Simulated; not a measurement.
# Li on W(100): change of the work function, part 3 of 5

Aim: the work function of W(100) at several coverages of Li (hollow site), and the dipole that each adsorbate carries.

Plane-wave DFT, PBE, built-in PAW.

So far, work function, upper face (eV): step 2 (the clean slab) 4.14; step 3 (21 atoms, coverage 0.25 ML, cell 2x2) 3.61.

## 4. Adsorbate added, k-mesh 5×5×1, coverage 0.5 ML

System of this step: LiW10 (Li/W(100)). The cell holds 22 atoms: 20 W and 2 Li. Its edges and angles: a = 6.320 Å, b = 6.320 Å, c = 26.295 Å, α = 90.0°, β = 90.0°, γ = 90.0°. Vacuum lies along c.

Another coverage, to see how the dipoles act on each other as their distance changes.

Input file input.yaml:

```yaml
crystal:
  lattice:
    - [6.32, 0.0, 0.0]
    - [0.0, 6.32, 0.0]
    - [0.0, 0.0, 26.2945174576]
  atoms:
    - { symbol: W, position: [0.0, 0.0, 0.3422766748] }
    - { symbol: W, position: [0.25, 0.25, 0.4023652465] }
    - { symbol: W, position: [0.0, 0.0, 0.462337423] }
    - { symbol: W, position: [0.25, 0.25, 0.5248322026] }
    - { symbol: W, position: [0.0, 0.0, 0.5790518388] }
    - { symbol: W, position: [0.0, 0.5, 0.3422766748] }
    - { symbol: W, position: [0.25, 0.75, 0.4023652465] }
    - { symbol: W, position: [0.0, 0.5, 0.462337423] }
    - { symbol: W, position: [0.25, 0.75, 0.5248322026] }
    - { symbol: W, position: [0.0, 0.5, 0.5790518388] }
    - { symbol: W, position: [0.5, 0.0, 0.3422766748] }
    - { symbol: W, position: [0.75, 0.25, 0.4023652465] }
    - { symbol: W, position: [0.5, 0.0, 0.462337423] }
    - { symbol: W, position: [0.75, 0.25, 0.5248322026] }
    - { symbol: W, position: [0.5, 0.0, 0.5790518388] }
    - { symbol: W, position: [0.5, 0.5, 0.3422766748] }
    - { symbol: W, position: [0.75, 0.75, 0.4023652465] }
    - { symbol: W, position: [0.5, 0.5, 0.462337423] }
    - { symbol: W, position: [0.75, 0.75, 0.5248322026] }
    - { symbol: W, position: [0.5, 0.5, 0.5790518388] }
    - { symbol: Li, position: [0.25, 0.25, 0.6577233252] }
    - { symbol: Li, position: [0.75, 0.75, 0.6577233252] }
kpoints:
  mp_grid: { grid: [5, 5, 1] }
hamiltonian:
  xc: pbe
scf:
  occupations: { method: fermi_dirac, width: 0.1 }
  convergence: { dr2_threshold: 1.0e-08 }
efield:
  axis: 3
  dipole_correction: true
  ramp_position: 0.97
  ramp_width: 0.06
relax:
  f_tol: 0.02
  max_steps: 60
  constraints: [{ sites: [0, 1, 5, 6, 10, 11, 15, 16] }]
output:
  bader: true
  dos: { projected: true, e_range: [-8, 4] }
  write_potential: true
  write_density: true
  volumetric_format: npy
```

Launch:

```
dft run input.yaml --threads 4 --pin off --max-ram 12288MiB --backend cpu --events-out ev --progress --plain --runs-dir out
```

Numbers of over 12 decimals in the logs are rounded to 6 here.

Output:

```text
[...]
Crystal: 22 atoms, lattice volume = 1050.266 Å³
Basis set: ecut = 420 eV, 20523 PW (Γ), exchange–correlation on 90×90×360 points (8 copies of the dense FFT grid, shifted against one another)
Bands: 172, of which v1, the nominal top of the filled ones, is band 143 counted from 1 (142 counted from 0)
Symmetry: 16 space group operations
[...]
k-points: 6 of 25
[...]
SCF iter   1: F=—  HF=-208086.963727 eV  |F-HF|=—  |Δ(HF+E_count)|=         —  Δρ=6.15e-3  dr2=4.08e0  ethr=1.77e-3  p=0.542 e·Å  D=9.35e-2 V/Å  ΔV_dip=-2.46 eV  dr2_dipole=2.07e0  V_vac-E_F(+/−)=1.97/4.43 eV  ⟨swp⟩=11.2  Hψ=5411  notcnv=0
[...]
SCF iter  11: F=-208086.829613 eV  HF=-208086.829613 eV  |F-HF|=1.11e-9  |Δ(HF+E_count)|=   1.22e-8  Δρ=2.37e-7  dr2=1.16e-9  ethr=3.50e-12  p=0.348 e·Å  D=5.99e-2 V/Å  ΔV_dip=-1.58 eV  dr2_dipole=3.92e-12  V_vac-E_F(+/−)=2.67/4.24 eV  ⟨swp⟩=12.2  Hψ=7453  notcnv=0
SCF 1 converged in 11 iterations: F = -208086.829613 eV  dr2 = 1.16e-9
[...]
relax step   1: F+E_penalty+E_count = -208086.82961302 eV  Δ(F+E_penalty+E_count) = +0.000e0 eV  max|allowed force component| = 4.718e-1 eV/Å  Δτ_max = 0.0000 Å  (11 SCF iters, accepted)
[...]
SCF iter  11: F=-208086.870791 eV  HF=-208086.870791 eV  |F-HF|=1.11e-9  |Δ(HF+E_count)|=   7.54e-9  Δρ=1.97e-7  dr2=2.22e-9  ethr=3.50e-12  p=0.262 e·Å  D=4.52e-2 V/Å  ΔV_dip=-1.19 eV  dr2_dipole=5.11e-10  V_vac-E_F(+/−)=3.05/4.23 eV  ⟨swp⟩=12.0  Hψ=7013  notcnv=0
SCF 2 converged in 11 iterations: F = -208086.870791 eV  dr2 = 2.22e-9
relax step   2: F+E_penalty+E_count = -208086.87079150 eV  Δ(F+E_penalty+E_count) = -4.118e-2 eV  max|allowed force component| = 5.323e-1 eV/Å  Δτ_max = 0.1620 Å  (11 SCF iters, accepted)
SCF iter   1: F=—  HF=-208086.944675 eV  |F-HF|=—  |Δ(HF+E_count)|=         —  Δρ=2.69e-3  dr2=5.36e-1  ethr=3.01e-3  p=0.262 e·Å  D=4.52e-2 V/Å  ΔV_dip=-1.19 eV  dr2_dipole=1.56e-1  V_vac-E_F(+/−)=3.04/4.22 eV  ⟨swp⟩=4.0  Hψ=1677  notcnv=0
[...]
SCF iter  10: F=-208086.920092 eV  HF=-208086.920092 eV  |F-HF|=3.23e-9  |Δ(HF+E_count)|=   1.98e-8  Δρ=2.69e-7  dr2=2.29e-9  ethr=3.50e-12  p=0.281 e·Å  D=4.85e-2 V/Å  ΔV_dip=-1.27 eV  dr2_dipole=3.74e-11  V_vac-E_F(+/−)=2.96/4.24 eV  ⟨swp⟩=11.8  Hψ=7506  notcnv=0
SCF 3 converged in 10 iterations: F = -208086.920092 eV  dr2 = 2.29e-9
relax step   3: F+E_penalty+E_count = -208086.92009212 eV  Δ(F+E_penalty+E_count) = -4.930e-2 eV  max|allowed force component| = 9.745e-2 eV/Å  Δτ_max = 0.0587 Å  (10 SCF iters, accepted)
[...]
relax step   4: F+E_penalty+E_count = -208086.92168282 eV  Δ(F+E_penalty+E_count) = -1.591e-3 eV  max|allowed force component| = 2.059e-2 eV/Å  Δτ_max = 0.0117 Å  (8 SCF iters, accepted)
SCF iter   1: F=—  HF=-208086.922149 eV  |F-HF|=—  |Δ(HF+E_count)|=         —  Δρ=1.76e-4  dr2=6.00e-4  ethr=6.63e-5  p=0.280 e·Å  D=4.83e-2 V/Å  ΔV_dip=-1.27 eV  dr2_dipole=2.07e-5  V_vac-E_F(+/−)=2.97/4.24 eV  ⟨swp⟩=2.0  Hψ=1294  notcnv=0
[...]
SCF iter   7: F=-208086.921914 eV  HF=-208086.921914 eV  |F-HF|=7.22e-9  |Δ(HF+E_count)|=   6.58e-9  Δρ=2.79e-7  dr2=1.48e-9  ethr=3.50e-12  p=0.278 e·Å  D=4.79e-2 V/Å  ΔV_dip=-1.26 eV  dr2_dipole=1.36e-11  V_vac-E_F(+/−)=2.98/4.24 eV  ⟨swp⟩=11.3  Hψ=7539  notcnv=0
SCF 5 converged in 7 iterations: F = -208086.921914 eV  dr2 = 1.48e-9
relax step   5: F+E_penalty+E_count = -208086.92191439 eV  Δ(F+E_penalty+E_count) = -2.316e-4 eV  max|allowed force component| = 1.906e-3 eV/Å  Δτ_max = 0.0087 Å  (7 SCF iters, accepted)
[...]
SCF converged after 7 iterations
Free energy (F): -208086.921914 eV
[...]
Internal energy: -208086.166225 eV  (E = F + TS)
E sigma→0 (E₀):  -208086.544070 eV
Entropy (-TS):   -0.755690 eV (-34.350 meV/atom)
Fermi energy:    4.495055 eV
Dipole field:    D = 0.047943 V/Å  (p = 0.278270 e·Å, saw-weighted, corrected)
Work function:   Φ+ = 2.9757 eV   Φ− = 4.2363 eV
[...]
--- Forces (eV/Å), atoms counted from 1 ---
  atom   1  W      0.00000000     0.00000000     1.24878856
  atom   2  W     -0.00000000    -0.00000000    -1.21318663
  atom   3  W     -0.00000000     0.00000000    -0.00190603
  atom   4  W     -0.00000000     0.00000000    -0.00031165
  atom   5  W      0.00000000     0.00000000    -0.00045855
  atom   6  W      0.00000000     0.00000000     1.24878856
  atom   7  W     -0.00000000     0.00000000    -1.28095687
  atom   8  W     -0.00000000     0.00000000    -0.00190603
  atom   9  W      0.00000000     0.00000000     0.00173201
  atom  10  W      0.00000000     0.00000000    -0.00045855
  atom  11  W      0.00000000     0.00000000     1.24878856
  atom  12  W     -0.00000000     0.00000000    -1.28095687
  atom  13  W     -0.00000000    -0.00000000    -0.00190603
  atom  14  W      0.00000000     0.00000000     0.00173201
  atom  15  W      0.00000000    -0.00000000    -0.00045855
  atom  16  W      0.00000000     0.00000000     1.24878856
  atom  17  W     -0.00000000    -0.00000000    -1.21318663
  atom  18  W     -0.00000000     0.00000000    -0.00190603
  atom  19  W     -0.00000000    -0.00000000    -0.00031165
  atom  20  W      0.00000000    -0.00000000    -0.00045855
  atom  21  Li     0.00000000    -0.00000000    -0.00013064
  atom  22  Li     0.00000000    -0.00000000    -0.00013064
  max |Σ_I F_I| component: 1.16e-5 eV/Å
--- Band table (eV; the first three rows and the last of 6) ---
  k-point 0: bands = [... 139 lower, 4.5471, 4.5471, 4.5550, 4.6186, 4.6348, 4.6348, 4.6837, 5.4359, ... 25 higher]
  k-point 1: bands = [... 139 lower, 4.2193, 4.5271, 4.5482, 4.7014, 4.7063, 4.8779, 5.1326, 5.1741, ... 25 higher]
  k-point 2: bands = [... 139 lower, 4.1761, 4.4259, 4.4895, 4.5437, 4.5574, 4.8939, 4.9220, 4.9955, ... 25 higher]
  k-point 5: bands = [... 139 lower, 4.1444, 4.1502, 4.1843, 4.2623, 4.2890, 4.3136, 4.4167, 4.4474, ... 25 higher]
--- Relaxed structure (5 steps of the walk, 5 accepted, 0 SCFs on fresh bases) ---
  F+E_penalty+E_count = -208086.92191439 eV   max|allowed force component| = 1.906e-3 eV/Å
  atoms:
    - { symbol: W, position: [0.0, 0.0, 0.342277] }
    - { symbol: W, position: [0.250000, 0.250000, 0.4023652465] }
    - { symbol: W, position: [0, 0, 0.462633] }
    - { symbol: W, position: [0.250000, 0.250000, 0.524740] }
    - { symbol: W, position: [0, 0, 0.580040] }
    - { symbol: W, position: [0.0, 0.500000, 0.342277] }
    - { symbol: W, position: [0.250000, 0.75, 0.4023652465] }
    - { symbol: W, position: [0, 0.500000, 0.462633] }
    - { symbol: W, position: [0.250000, 0.75, 0.524642] }
    - { symbol: W, position: [0, 0.500000, 0.580040] }
    - { symbol: W, position: [0.500000, 0.0, 0.342277] }
    - { symbol: W, position: [0.75, 0.250000, 0.4023652465] }
    - { symbol: W, position: [0.500000, 0, 0.462633] }
    - { symbol: W, position: [0.75, 0.250000, 0.524642] }
    - { symbol: W, position: [0.500000, 0, 0.580040] }
    - { symbol: W, position: [0.500000, 0.500000, 0.342277] }
    - { symbol: W, position: [0.75, 0.75, 0.4023652465] }
    - { symbol: W, position: [0.500000, 0.500000, 0.462633] }
    - { symbol: W, position: [0.75, 0.75, 0.524740] }
    - { symbol: W, position: [0.500000, 0.500000, 0.580040] }
    - { symbol: Li, position: [0.250000, 0.250000, 0.650678] }
    - { symbol: Li, position: [0.75, 0.75, 0.650678] }
--- Bader charges: 22 sites ---
  site symbol  charge [e]  shift [e]
     0      W     -0.0847     0.0000
     1      W      0.0594     0.0000
     2      W      0.0629     0.0000
     3      W      0.0355     0.0000
     4      W     -0.4754     0.0005
     5      W     -0.0847     0.0000
     6      W      0.0573     0.0000
     7      W      0.0629     0.0000
     8      W      0.0195     0.0000
     9      W     -0.4755     0.0005
    10      W     -0.0847     0.0000
    11      W      0.0573     0.0000
    12      W      0.0629     0.0000
    13      W      0.0195     0.0000
    14      W     -0.4754     0.0005
    15      W     -0.0847     0.0000
    16      W      0.0595     0.0000
    17      W      0.0629     0.0000
    18      W      0.0356     0.0000
    19      W     -0.4755     0.0005
    20     Li      0.8226     0.0010
    21     Li      0.8227     0.0010
  estimated error of the sums over rays = 8.6e-4 e
```

Run time: 3.9 min. Hardware: 4 threads of Arm Neoverse V2, shared host; peak memory 3.9 GiB.

The steps of the relaxation:

```csv
step,energy less that of the first step (eV),largest force component (eV/Å)
1,0.0000,0.4718
2,-0.0412,0.5323
3,-0.0905,0.0975
4,-0.0921,0.0206
5,-0.0923,0.0019
```

Forces are held to the 16 operations that the run works with; a distortion that breaks them can't arise in this run.

The atoms that moved most (Å):

```csv
atom,dx,dy,dz,length
Li21,0.000,0.000,-0.185,0.185
Li22,0.000,0.000,-0.185,0.185
W5,0.000,0.000,0.026,0.026
W10,0.000,0.000,0.026,0.026
W15,0.000,0.000,0.026,0.026
W20,0.000,0.000,0.026,0.026
W8,0.000,0.000,0.008,0.008
W3,0.000,0.000,0.008,0.008
```

The relaxed structure:

```
W Li
1.0
     6.32000    0.00000    0.00000
     0.00000    6.32000    0.00000
     0.00000    0.00000   26.29452
W Li
20 2
Direct
  0.00000 0.00000 0.34228
  0.25000 0.25000 0.40237
  0.00000 0.00000 0.46263
  0.25000 0.25000 0.52474
  0.00000 0.00000 0.58004
  0.00000 0.50000 0.34228
  0.25000 0.75000 0.40237
  0.00000 0.50000 0.46263
  0.25000 0.75000 0.52464
  0.00000 0.50000 0.58004
  0.50000 0.00000 0.34228
  0.75000 0.25000 0.40237
  0.50000 0.00000 0.46263
  0.75000 0.25000 0.52464
  0.50000 0.00000 0.58004
  0.50000 0.50000 0.34228
  0.75000 0.75000 0.40237
  0.50000 0.50000 0.46263
  0.75000 0.75000 0.52474
  0.50000 0.50000 0.58004
  0.25000 0.25000 0.65068
  0.75000 0.75000 0.65068
```

This step gave:

```
energy at zero smearing        : -208086.5441 eV
work function, upper face      : 2.976 eV
work function, lower face      : 4.236 eV
dipole along the normal        : 0.2783 e·Å
step between the vacuum levels : -1.261 eV
```

The density of states has structure finer than the step of the table below, so its rows give means over 0.5 eV, whole bins alone (the curve runs from -8 to 1.98 eV). Peaks (eV: height): -3.01: 47.8, -2.89: 73.3, -2.77: 56.8, -2.50: 51.5, -2.44: 47.6, -0.30: 45.0, 1.11: 50.0.

Table of density of states by energy, zero at the Fermi level; means over each step:

```csv
energy (eV),density of states (states/eV a cell)
-7.5,0.903
-7.0,2.73
-6.5,3.15
-6.0,6.66
-5.5,9.51
-5.0,15.6
-4.5,14.1
-4.0,25.2
-3.5,13.0
-3.0,27.3
-2.5,28.2
-2.0,25.2
-1.5,23.3
-1.0,13.9
-0.5,24.4
0.0,21.1
0.5,17.7
1.0,24.5
1.5,22.8
```

Projected DOS per atom over height of the atomic layer and energy from the Fermi level. Layers: W4 W4 W4 W4 W4 Li2 from below.

Values in states/eV, 22 rows by 6 columns, each cell a mean:
```
1.57 1.17 1.01 0.94 0.69 0.07
1.63 0.88 1.06 0.72 0.85 0.08
1.43 0.59 1.09 0.55 1.55 0.28
1.17 0.42 0.47 0.38 1.04 0.24
2.22 0.39 0.59 0.46 1.87 0.26
2.01 0.72 0.49 0.69 1.89 0.20
0.71 0.51 0.32 0.55 0.93 0.31
1.34 0.93 0.95 0.88 1.12 0.21
1.21 0.98 1.15 0.93 1.27 0.15
1.65 1.36 1.49 1.34 1.62 0.05
1.00 1.46 1.27 1.61 1.03 0.02
0.63 1.15 0.82 1.07 0.76 0.03
0.52 1.01 0.76 0.98 0.56 0.02
1.27 1.38 1.17 1.26 1.15 0.06
0.38 0.61 0.79 0.77 0.60 0.07
0.36 0.90 1.31 0.91 0.42 0.03
0.19 0.54 0.73 0.56 0.22 0.01
0.15 0.37 0.43 0.38 0.17 0.01
0.11 0.21 0.18 0.21 0.13 0.01
0.11 0.22 0.19 0.22 0.13 0.02
0.02 0.05 0.07 0.05 0.02 0.00
0.03 0.10 0.15 0.11 0.04 0.00
```
Columns: height of the atomic layer (Å) from 9 to 17.1 (not evenly spaced); rows upwards: energy from the Fermi level (eV) from -7.96 to 1.95.

The relaxation took 5 steps and lowered the energy by 0.092 eV; the largest force on the free atoms ends at 0.0019 eV/Å.

The covered face has 2.98 eV, -1.16 eV against the clean one; the bare back face has moved by -0.01 eV, a measure of how thin the slab is.

## 5. Adsorbate added, k-mesh 10×10×1, coverage 1 ML

System of this step: LiW5 (Li/W(100)). The cell holds 6 atoms: 5 W and 1 Li. Cell: a = 3.160 Å, b = 3.160 Å, c = 26.295 Å, α = 90.0°, β = 90.0°, γ = 90.0°. Vacuum lies along c.

Another coverage, to see how the dipoles act on each other as their distance changes.

input.yaml, the sections that differ from step 4:

```yaml
crystal:
  lattice:
    - [3.16, 0.0, 0.0]
    - [0.0, 3.16, 0.0]
    - [0.0, 0.0, 26.2945174576]
  atoms:
    - { symbol: W, position: [0.0, 0.0, 0.3422766748] }
    - { symbol: W, position: [0.5, 0.5, 0.4023652465] }
    - { symbol: W, position: [0.0, 0.0, 0.462337423] }
    - { symbol: W, position: [0.5, 0.5, 0.5248322026] }
    - { symbol: W, position: [0.0, 0.0, 0.5790518388] }
    - { symbol: Li, position: [0.5, 0.5, 0.6577233252] }
kpoints:
  mp_grid: { grid: [10, 10, 1] }
relax:
  f_tol: 0.02
  max_steps: 60
  constraints: [{ sites: [0, 1] }]
output:
  bader: true
  write_potential: true
  write_density: true
  volumetric_format: npy
# hamiltonian, scf, efield: as in step 4
```

Output:

```text
[...]
Crystal: 6 atoms, lattice volume = 262.567 Å³
Basis set: ecut = 420 eV, 5199 PW (Γ), exchange–correlation on 48×48×360 points (8 copies of the dense FFT grid, shifted against one another)
Bands: 44, of which v1, the nominal top of the filled ones, is band 37 counted from 1 (36 counted from 0)
Symmetry: 8 space group operations
[...]
- { symbol: W, position: [0, 0.0, 0.581042] }
    - { symbol: Li, position: [0.500000, 0.500000, 0.649476] }
--- Bader charges: 6 sites ---
  site symbol  charge [e]  shift [e]
     0      W     -0.0854     0.0000
     1      W      0.0532     0.0000
     2      W      0.0580     0.0000
     3      W     -0.0084     0.0000
     4      W     -0.8292     0.0005
     5     Li      0.8118     0.0006
  estimated error of the sums over rays = 9.6e-4 e
[key lines of the parts left out:]
SCF converged after 7 iterations
Free energy (F): -52124.606596 eV
Fermi energy:    4.593559 eV
Dipole field:    D = 0.042781 V/Å  (p = 0.062077 e·Å, saw-weighted, corrected)
Work function:   Φ+ = 3.1072 eV   Φ− = 4.2321 eV
```

Wall time 38 s (4 threads); peak memory 0.63 GiB.

Relaxation path:

```csv
step,energy less that of the first step (eV),largest force component (eV/Å)
1,0.0000,1.0092
2,-0.0275,1.0821
3,-0.0775,0.1401
4,-0.0794,0.0231
5,-0.0795,0.0013
```

Forces are held to the 8 operations that the run works with; a distortion that breaks them can't arise in this run.

The atoms that moved most (Å):

```csv
atom,dx,dy,dz,length
Li6,0.000,0.000,-0.217,0.217
W5,0.000,0.000,0.052,0.052
W3,0.000,0.000,0.016,0.016
W4,0.000,0.000,-0.010,0.010
```

The relaxed structure:

```xyz
6
Lattice="3.1600 0.0000 0.0000 0.0000 3.1600 0.0000 0.0000 0.0000 26.2945" Properties=species:S:1:pos:R:3
W     0.0000    0.0000    9.0000
W     1.5800    1.5800   10.5800
W     0.0000    0.0000   12.1731
W     1.5800    1.5800   13.7898
W     0.0000    0.0000   15.2782
Li    1.5800    1.5800   17.0777
```

Running mean over 1.58 Å of the planar mean; the ramp of the sawtooth is left out. Electron's electrostatic potential energy less the Fermi level against z:

```csv
z (Å),electron's electrostatic potential energy less the Fermi level (eV)
4,4.23
5,4.22
6,4.14
7,3.41
8,-2.56
9,-11.3
10,-12.3
11,-12.5
12,-12.5
13,-12.2
14,-12.9
15,-12.5
16,-6.49
17,-1.32
18,1.08
19,2.79
20,3.06
21,3.10
22,3.11
23,3.11
```

The relaxation took 5 steps and lowered the energy by 0.080 eV; the largest force on the free atoms ends at 0.0013 eV/Å.

The covered face has 3.11 eV, -1.03 eV against the clean one; the bare back face has moved by -0.02 eV, a measure of how thin the slab is.

## 6. Work function against coverage

This step: plane-wave DFT, PBE, built-in PAW; work function against coverage.

The runs are now put side by side.

This step gave:

```yaml
work_function_of_the_clean_face: 4.140 eV
largest_change_of_the_work_function: -1.165 eV
```

Work function of the covered face against coverage:

```csv
coverage (adsorbates/nm²),work function of the covered face (eV)
0.00,4.14
2.50,3.61
5.01,2.98
10.01,3.11
```

The dipole per adsorbate comes from the change of the cell's dipole. Coverage, by row:

```csv
coverage (1/nm²),coverage (ML),work function (eV),change (eV),"dipole per adsorbate, positive end outwards (debye)",mean height of the added atoms over the highest substrate atom (Å)
2.504,0.25,3.606,-0.5342,0.556,1.677
5.007,0.5,2.976,-1.165,0.61,1.857
10.01,1,3.107,-1.033,0.269,1.799
```

[end of part 3 of 5]

[Logs are printed without paths, hosts, clocks, repeated set-up lines and the standing remarks that a program may print on its own settings, such as how far it seeks lower states.]

[Hosts, paths, dates, database ids (printed as entryN), source tags and the programs' standing remarks are cut or masked in the printed files.]

[Maps of the electrostatic potential energy from the program leave out the sawtooth potential of an applied field or a dipole correction, so their vacuum need not be flat; planar profiles and work functions include it.]

[The density of states shown here was stored with 400 of the rows of the run's finer table, so its peaks can read low, often by over a quarter, or be missed, and its means over a window can be off by a tenth or more.]
